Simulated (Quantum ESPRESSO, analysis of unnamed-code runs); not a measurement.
Records of electronic-structure calculations.

**Si (Fd-3m):C_Si (0), modes by finite differences (Quantum ESPRESSO)**

The cell holds 64 atoms: 63 Si and 1 C. Cell: a = 10.788 Å, b = 10.788 Å, c = 10.788 Å, α = 90.0°, β = 90.0°, γ = 90.0°. It derives from Si. Nearest the centre at fractional (0.500, 0.500, 0.500): C57 at 0.00 Å, Si61 at 1.99 Å, Si38 at 2.00 Å, Si16 at 2.00 Å, Si23 at 2.00 Å, Si51 at 3.72 Å, Si60 at 3.72 Å, Si59 at 3.72 Å.

* method: Quantum ESPRESSO plane-wave DFT, LDA-PW92, PseudoDojo 0.4.1 SR LDA standard potentials; relaxation of all atoms of a defect supercell at fixed charge in a uniform background (and 2 further levels or steps)
* program: Quantum ESPRESSO 7.5 and analysis of the unnamed code runs 0.2.0
* settings of one run: cutoff 1115.67 eV, 136 bands, potential files Si: Si.upf, C: C.upf, valence Si: 4.0, C: 4.0 e, potential kinds Si: nc, C: nc
* cost: 31 runs, 41 min in all on 4 MPI ranks of Arm Neoverse V2, shared host (the runs of this entry)
* notes: Limits: harmonic modes at zero temperature, one cell at the zone centre, and LDA-PW92’s own bond lengths, which move frequencies by a few per cent; hydrogen in a bridge or a short hydrogen bond is strongly anharmonic, and modes on the outer displaced atoms depend on the cut.
* atoms displaced: 5
* highest modes: 590 (3 modes), 391, 365 (2 modes), 361 (3 modes) cm⁻¹
* highest mode lies on: C57, share 0.82

The highest mode lies at 590 cm⁻¹, with a share of 0.82 on C57. In the relaxed cell the nearest neighbours of C57 are Si16 at 2.00 Å, Si61 at 2.00 Å and Si38 at 2.00 Å.

[Hosts, paths, dates, database ids (printed as entryN), source tags and the programs' standing remarks are cut or masked in the printed files.]
